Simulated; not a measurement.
# Honeycomb BeS monolayer in a perpendicular field, part 2 of 2

Aim: how the honeycomb BeS monolayer screens a field along its normal, and what the field does to its bands. A positive field points along +c.

Plane-wave DFT, PBE-D3(BJ), built-in PAW.

So far, gap on the k-mesh (eV): step 2 (relaxation) 4.48.

**3. Single point, field 0**

A sawtooth potential applies the field, turning back in the middle of the vacuum. With the dipole correction the typed value is the field outside the slab. The induced dipole is small, so the SCF threshold is tight.

The cell differs from the one that the last finished run ended in (c 31.000 → 18.000 Å).

input.yaml

```yaml
crystal:
  lattice:
    - [3.4407797689, 0.0, 0.0]
    - [-1.7203898845, 2.9798026887, 0.0]
    - [0.0, 0.0, 18.0]
  atoms:
    - { symbol: S, position: [0.6666666667, 0.3333333333, 0.5] }
    - { symbol: Be, position: [0.3333333333, 0.6666666667, 0.5] }
kpoints:
  mp_grid: { grid: [18, 18, 1] }
  band_path:
    path: [[0, 0, 0], [0.5, 0, 0], [0.33333333, 0.33333333, 0], [0, 0, 0]]
    npoints: 16
hamiltonian:
  xc: pbe
  dispersion: d3bj
scf:
  occupations: { method: fermi_dirac, width: 0.02585 }
  convergence: { dr2_threshold: 1.0e-10 }
efield:
  axis: 3
  dipole_correction: true
  ramp_position: 0.97
  ramp_width: 0.06
  amplitude: 0
output:
  dos: { projected: true, e_range: [-6, 5] }
  write_potential: true
  write_density: true
  volumetric_format: npy
  elf: true
```

Launch:

```sh
> dft run input.yaml --threads 2 --pin off --max-ram 3072MiB --backend cpu --events-out ev --progress --plain --runs-dir out
```

Numbers of over 12 decimals in the logs are rounded to 6 here.

Log:

```text
[...]
Crystal: 2 atoms, lattice volume = 184.551 Å³
Basis set: ecut = 420 eV, 3577 PW (Γ)
Bands: 8, of which v1, the nominal top of the filled ones, is band 4 counted from 1 (3 counted from 0)
Symmetry: 6 space group operations
k-points: 37 of 324 (time reversal used)
[...]
SCF iter   1: F=—  HF=-996.806098 eV  |F-HF|=—  |Δ(HF+E_count)|=         —  Δρ=9.12e-4  dr2=7.19e-3  ethr=1.77e-3  p=0.000 e·Å  D=2.24e-15 V/Å  ΔV_dip=-0.00 eV  dr2_dipole=2.31e-10  V_vac-E_F(+/−)=3.70/3.70 eV  ⟨swp⟩=9.2  Hψ=3185  notcnv=0
efield: sawtooth ramp at fractional position 0.9700 (set: `efield.ramp_position`, or a place that a band, a saddle search or an elastic batch's reference lends), width 0.0600; the density the first Hamiltonian is built on has a dipole p = 0.000 e·Å; the dipole correction subtracts the counter field D = 2.24e-15 V/Å, which shifts the + side's vacuum level by -0.00 eV against the − side's; the planar-averaged density in the ramp window peaks in size at 1.3e-5 e/Å³
[...]
SCF iter   2: F=—  HF=-996.802322 eV  |F-HF|=—  |Δ(HF+E_count)|=   3.78e-3  Δρ=4.22e-4  dr2=8.70e-4  ethr=8.99e-5  p=0.000 e·Å  D=1.07e-5 V/Å  ΔV_dip=-0.00 eV  dr2_dipole=7.19e-10  V_vac-E_F(+/−)=3.99/3.99 eV  ⟨swp⟩=2.9  Hψ=883  notcnv=0
[...]
SCF iter   8: F=-996.802038 eV  HF=-996.802038 eV  |F-HF|=1.42e-10  |Δ(HF+E_count)|=   5.54e-9  Δρ=1.51e-7  dr2=5.91e-11  ethr=1.25e-12  p=0.000 e·Å  D=4.85e-8 V/Å  ΔV_dip=-0.00 eV  dr2_dipole=6.89e-13  V_vac-E_F(+/−)=4.19/4.19 eV  ⟨swp⟩=5.6  Hψ=1310  notcnv=0
SCF 1 converged in 8 iterations: F = -996.802038 eV  dr2 = 5.91e-11
[...]
NSCF: frozen V_eff on 49 k-points
efield: sawtooth ramp at fractional position 0.9700 (kept from the solve that this one continues, or follows in the run), width 0.0600; the density the first Hamiltonian is built on has a dipole p = 0.000 e·Å; the dipole correction subtracts the counter field D = 4.85e-8 V/Å, which shifts the + side's vacuum level by -0.00 eV against the − side's; the planar-averaged density in the ramp window peaks in size at 4.3e-8 e/Å³
WARN: The output density's exchange-correlation potential varies sharply where the density is thin. Do not read a vacuum level from v_tot or v_xc, or from such a field of the output density. On a cell that repeats whose density bears no net charge and no dipole along the vacuum's axis use v_es (v_loc + v_h of the components); under efield.dipole_correction with no amplitude use v_es + v_field, which holds any externa [...]
SCF converged after 8 iterations
Free energy (F): -996.802038 eV
[...]
Internal energy: -996.802038 eV  (E = F + TS)
E sigma→0 (E₀):  -996.802038 eV
Fermi energy:    -2.450523 eV
Dipole field:    D = -0.000001 V/Å  (p = -0.000001 e·Å, saw-weighted, corrected)
Work function:   Φ+ = 4.1877 eV   Φ− = 4.1877 eV
Levels:          The Fermi level and band energies are counted from a zero that moves with the ramp; work functions are not
[...]
--- Band table (eV; the first three rows and the last of 37) ---
[...]
```

It took 6.5 s on 2 threads of Intel Xeon at 2.70GHz, shared host; peak memory 0.48 GiB; 12 s of CPU time.

Numbers from this step:

- dipole along the normal: -1.14e-6 e·Å
- gap along the path: 4.476 eV
- smallest direct gap along the path: 4.614 eV
- ionisation energy, upper face: 6.422 eV
- electron affinity, upper face: 1.946 eV
- gap, the smaller of path and mesh: 4.476 eV

Running mean over a fixed 2.7 Å (it still follows the layers) of the planar mean; the ramp of the sawtooth is left out. Electron's electrostatic potential energy less the Fermi level against z:

```tsv
z (Å)	electron's electrostatic potential energy less the Fermi level (eV)
3.0	4.19
3.5	4.19
4.0	4.19
4.5	4.19
5.0	4.19
5.5	4.18
6.0	4.13
6.5	3.95
7.0	3.11
7.5	0.599
8.0	-2.49
8.5	-4.15
9.0	-4.47
9.5	-4.15
10.0	-2.49
10.5	0.599
11.0	3.11
11.5	3.95
12.0	4.13
12.5	4.18
13.0	4.19
13.5	4.19
14.0	4.19
14.5	4.19
15.0	4.19
```

The density of states has structure finer than the step of the table below, so its rows give means over 0.5 eV, whole bins alone (the curve runs from -6 to 4.04 eV). Peaks (eV: height): -4.21: 3.00, -3.85: 2.64, -3.49: 2.17, -2.55: 2.65, 2.38: 2.91, 3.43: 3.00, 4.01: 1.52.

The density of states by energy, zero at the Fermi level of the run, which the smearing sets inside the gap; means over each step:

```tsv
energy (eV)	density of states (states/eV a cell)
-5.5	0.814
-5.0	0.913
-4.5	1.33
-4.0	2.01
-3.5	1.41
-3.0	1.48
-2.5	1.55
-2.0	0.0186
-1.5	0
-1.0	0
-0.5	0
0.0	0
0.5	0
1.0	0
1.5	0
2.0	0.00758
2.5	1.40
3.0	0.999
3.5	2.01
```

Layers: BeS from below. The projected DOS per atom by energy from the Fermi level; read off at these points:

energy from the Fermi level (eV), projected DOS per atom (states/eV) and a bar:
```
    -5.96       0.33 ########
    -5.69       0.39 #########
    -5.42       0.40 #########
    -5.15       0.41 ##########
    -4.88       0.46 ###########
    -4.61       0.50 ############
    -4.34       0.69 ################
    -4.25       1.28 ##############################
    -4.07       0.90 #####################
    -3.80       1.14 ###########################
    -3.53       0.83 ###################
    -3.26       0.67 ################
    -2.99       0.70 ################
    -2.72       0.64 ###############
    -2.54       1.23 #############################
    -2.45       0.75 ##################
    -2.18       0.00 
    -1.91       0.00 
    -1.64       0.00 
    -1.37       0.00 
    -1.10       0.00 
    -0.83       0.00 
    -0.56       0.00 
    -0.29       0.00 
    -0.02       0.00 
     0.25       0.00 
     0.52       0.00 
     0.79       0.00 
     1.06       0.00 
     1.33       0.00 
     1.60       0.00 
     1.87       0.00 
     2.14       0.00 
     2.41       0.02 
     2.68       0.01 
     2.95       0.11 ###
     3.22       0.15 ###
     3.40       0.53 ############
     3.49       0.49 ############
     3.76       0.21 #####
     4.03       0.13 ###
```

The electronic bands at the labelled points (eV, zero at the Fermi level of the run, which the smearing sets inside the gap):

```tsv
point	band 2	band 3	band 4	band 5	band 6	band 7	band 8
Γ	-4.32	-2.78	-2.78	2.77	3.97	4.23	4.36
halfway	-5.00	-3.61	-3.60	3.44	4.22	4.32	5.40
M	-6.76	-4.20	-2.54	2.24	3.25	6.96	7.38
halfway	-6.58	-4.95	-2.41	2.34	4.70	6.82	7.21
K	-6.10	-5.93	-2.23	2.38	5.85	7.26	7.50
halfway	-5.25	-4.10	-3.40	3.96	4.27	4.78	5.64
Γ	-4.32	-2.78	-2.78	2.77	3.97	4.23	4.36
```

The electronic bands as a text plot (rows in eV, shown from -6.8 to 4.4 only):

```
    4.1 |++++++++++++                               +++  ++++++++
    3.7 |          + +         +++                 +   ++
    3.2 |   +++++++ +++++++++++                 +++      ++++
    2.7 |+++            ++                   +++             ++++
    2.3 |                 +++++++++++++++++++
    1.8 |
    1.3 |
    0.9 |
    0.4 |
    0.0 |
   -0.5 |
   -1.0 |
   -1.4 |
   -1.9 |
   -2.4 |                   ********************
   -2.8 |******         ****                    ***         *****
   -3.3 |   *  **** ****                           ***   ****
   -3.8 |    ***********                              ******
   -4.2 |********       *********                  ***   ********
   -4.7 |        **              **             ***   ***
   -5.1 |          **              **          *    **
   -5.6 |            *               ***  *****  ***
   -6.1 |             ***              **********
   -6.5 |                **************
         Γ                   M           K                      Γ
```

Electrostatic potential energy in the ca plane at fractional y = 0.333, with atoms of S within 0.2 Å of it. With pseudopotentials it is smooth inside the atoms' cores, unlike the true potential.

Values in eV, 5 rows by 16 columns, each cell a mean:
```
  2   2   2   2   2   2   1 -10 -13   1   2   2   2   2   2   2
  2   2   2   2   2   2   1 -17 -20   0   2   2   2   2   2   2
  2   2   2   2   2   2   1 -11 -14   1   2   2   2   2   2   2
  2   2   2   2   2   2   1  -2  -3   1   2   2   2   2   2   2
  2   2   2   2   2   2   1  -2  -3   1   2   2   2   2   2   2
```
Columns run along c (18.0 Å; values clipped at the 3rd and 97th percentile), rows up along a (3.4 Å). Atoms in or near the plane, at fractional coordinates: S at (0.50, 0.67).

ELF in the ca plane at fractional y = 0.333, with atoms of S within 0.2 Å of it. It is the smooth field of the valence electrons, not physical close to the nuclei.

Ten even steps from '0' (0.00) to '9' (0.87), each cell a mean:
```
00000000000000000258999986410000000000000000
00000000000000002479975998631000000000000000
00000000000000002589930798631000000000000000
00000000000000002479976998531000000000000000
00000000000000000257999986310000000000000000
00000000000000000013567642100000000000000000
00000000000000000001233210000000000000000000
00000000000000000013677652100000000000000000
```
Columns run along c (18.0 Å), rows up along a (3.4 Å). Atoms in or near the plane, at fractional coordinates: S at (0.50, 0.67).

Valence density in the ca plane at fractional y = 0.333, with atoms of S within 0.2 Å of it. It is the smooth field of the valence electrons, not physical close to the nuclei.

Ten steps, logarithmic in the rise over the least value, from '0' (0.0 e/Å³) to '9' (1.1 e/Å³), each cell a mean:
```
00000000000000000135899874210000000000000000
00000000000000000247999985310000000000000000
00000000000000000247997986310000000000000000
00000000000000000247999985310000000000000000
00000000000000000135799864210000000000000000
00000000000000000124577653100000000000000000
00000000000000000023566542100000000000000000
00000000000000000124677653100000000000000000
```
Columns run along c (18.0 Å), rows up along a (3.4 Å). Atoms in or near the plane, at fractional coordinates: S at (0.50, 0.67).

The gap is 4.48 eV, with the valence edge 6.42 eV and the conduction edge 1.95 eV under the upper vacuum level.

**4. Single point, field 0.1 V/Å**

Changes to input.yaml since step 3:

```diff
@@ -24,5 +24,4 @@
   ramp_width: 0.06
-  amplitude: 0
+  amplitude: 0.1
 output:
-  dos: { projected: true, e_range: [-6, 5] }
   write_potential: true
@@ -30,2 +29 @@
   volumetric_format: npy
-  elf: true
```

Log:

```text
[...]
Crystal: 2 atoms, lattice volume = 184.551 Å³
Basis set: ecut = 420 eV, 3577 PW (Γ)
Bands: 8, of which v1, the nominal top of the filled ones, is band 4 counted from 1 (3 counted from 0)
Symmetry: 6 space group operations
k-points: 37 of 324 (time reversal used)
[...]
SCF converged after 9 iterations
Free energy (F): -996.802750 eV
[...]
Internal energy: -996.802750 eV  (E = F + TS)
E sigma→0 (E₀):  -996.802750 eV
Fermi energy:    -2.451130 eV
Dipole field:    D = 0.013950 V/Å  (p = 0.014227 e·Å, saw-weighted, corrected)
Work function:   not extracted (applied field tilts the vacuum); planar V_es + V_field profile in the machine report
[...]
--- Band table (eV; the first three rows and the last of 37) ---
[...]
```

Run time: 5.1 s. Hardware: 2 threads; peak memory 0.45 GiB.

The dipole is 0.0142 e·Å, and the gap 4.475 eV.

**5. Atoms held, field -0.1 V/Å**

Changes to input.yaml since step 4:

```diff
@@ -24,3 +24,3 @@
   ramp_width: 0.06
-  amplitude: 0.1
+  amplitude: -0.1
 output:
```

Log:

```text
[...]
Crystal: 2 atoms, lattice volume = 184.551 Å³
Basis set: ecut = 420 eV, 3577 PW (Γ)
Bands: 8, of which v1, the nominal top of the filled ones, is band 4 counted from 1 (3 counted from 0)
Symmetry: 6 space group operations
k-points: 37 of 324 (time reversal used)
[...]
SCF converged after 9 iterations
Free energy (F): -996.802750 eV
[...]
Internal energy: -996.802750 eV  (E = F + TS)
E sigma→0 (E₀):  -996.802750 eV
Fermi energy:    -2.451130 eV
Dipole field:    D = -0.013950 V/Å  (p = -0.014227 e·Å, saw-weighted, corrected)
Work function:   not extracted (applied field tilts the vacuum); planar V_es + V_field profile in the machine report
[...]
--- Band table (eV; the first three rows and the last of 37) ---
[...]
```

The job ended after 6.4 s (2 threads; peak memory 0.45 GiB).

The dipole is -0.0142 e·Å, and the gap 4.475 eV.

**6. Response, atoms held**

This step: plane-wave DFT, PBE-D3(BJ), built-in PAW; response to a field along the normal, atoms held.

The dipoles give the slope, and the difference of two potentials shows where the field is screened.

Numbers from this step:

```
equivalent conductor thickness p/(ε₀AE) : 2.511 Å
distance between the outer atoms        : 0 Å
```

Dipole of the cell against applied field:

```tsv
applied field (V/Å)	dipole of the cell (e·Å)
-0.1000	-0.0142
0.0000	-1.1e-6
0.1000	0.0142
```

Local field over the applied field, running mean. From the potentials at -0.1 and 0.1 V/Å; running mean over 2.5 Å. Local field over applied field against z:

```tsv
z (Å)	local field over applied field
4.5	0.999
5.0	0.996
5.5	0.986
6.0	0.960
6.5	0.896
7.0	0.769
7.5	0.595
8.0	0.419
8.5	0.267
9.0	0.205
9.5	0.267
10.0	0.419
10.5	0.595
11.0	0.769
11.5	0.896
12.0	0.960
12.5	0.986
13.0	0.996
13.5	0.999
```

Electrons, planar mean, per unit field. Table of induced electron density by z:

```tsv
z (Å)	induced electron density (e/Å³ per V/Å)
4.03	1.4e-6
4.32	3.0e-6
4.61	6.3e-6
4.90	1.3e-5
5.04	1.9e-5
5.33	3.8e-5
5.62	7.6e-5
5.90	1.5e-4
6.19	2.8e-4
6.48	5.0e-4
6.77	8.9e-4
7.06	0.00151
7.20	0.00192
7.49	0.00290
7.78	0.00377
8.06	0.00380
8.35	0.00241
8.64	4.4e-4
8.93	-1.1e-4
9.07	1.1e-4
9.36	-4.4e-4
9.65	-0.00241
9.94	-0.00380
10.22	-0.00377
10.51	-0.00290
10.80	-0.00192
10.94	-0.00151
11.23	-8.9e-4
11.52	-5.0e-4
11.81	-2.8e-4
12.10	-1.5e-4
12.38	-7.6e-5
12.67	-3.8e-5
12.96	-1.9e-5
13.10	-1.3e-5
13.39	-6.3e-6
13.68	-3.0e-6
13.97	-1.4e-6
```

The smaller of the gaps on the path and on the k-mesh, counted as 0 under 0.03 eV; in a wide-gap layer a fall can come from a state in the tilted vacuum. The gap stays at 4.48 eV for applied field from -0.1 to 0.1 V/Å.

By hand: between -0.1 and 0.1 V/Å the dipole changes by 0.02845 e·Å, a slope of 0.1423 e·Å²/V. A perfect conductor of thickness t has p = ε₀AEt, so t = 180.95 × 0.1423 / 10.253 = 2.51 Å (e/ε₀ = 180.95 V·Å, A in Å²).

The induced dipole is that of a conductor 2.51 Å thick.

**7. Summary of results**

* gap without field: 4.48 eV
* ionisation energy, upper face: 6.42 eV
* electron affinity, upper face: 1.95 eV
* equivalent conductor thickness, atoms held: 2.51 Å

**Reading.** The induced dipole equals that of a perfect conductor 2.51 Å thick, for a flat layer of atoms; an out-of-plane ε follows only once a thickness t is chosen, by 1 − 1/ε = 2.51 Å / t. The gap stays within 0.01 eV of 4.48 eV over the fields run, up to 0.1 V/Å in size. Semilocal functionals give gaps that are too small, and excitons are not included.

[Logs are printed without paths, hosts, clocks, repeated set-up lines and the standing remarks that a program may print on its own settings, such as how far it seeks lower states.]

[Hosts, paths, dates, database ids (printed as entryN), source tags and the programs' standing remarks are cut or masked in the printed files.]

[Maps of the electrostatic potential energy from the program leave out the sawtooth potential of an applied field or a dipole correction, so their vacuum need not be flat; planar profiles and work functions include it.]

[The density of states shown here was stored with 400 of the rows of the run's finer table, so its peaks can read low, often by over a quarter, or be missed, and its means over a window can be off by a tenth or more.]
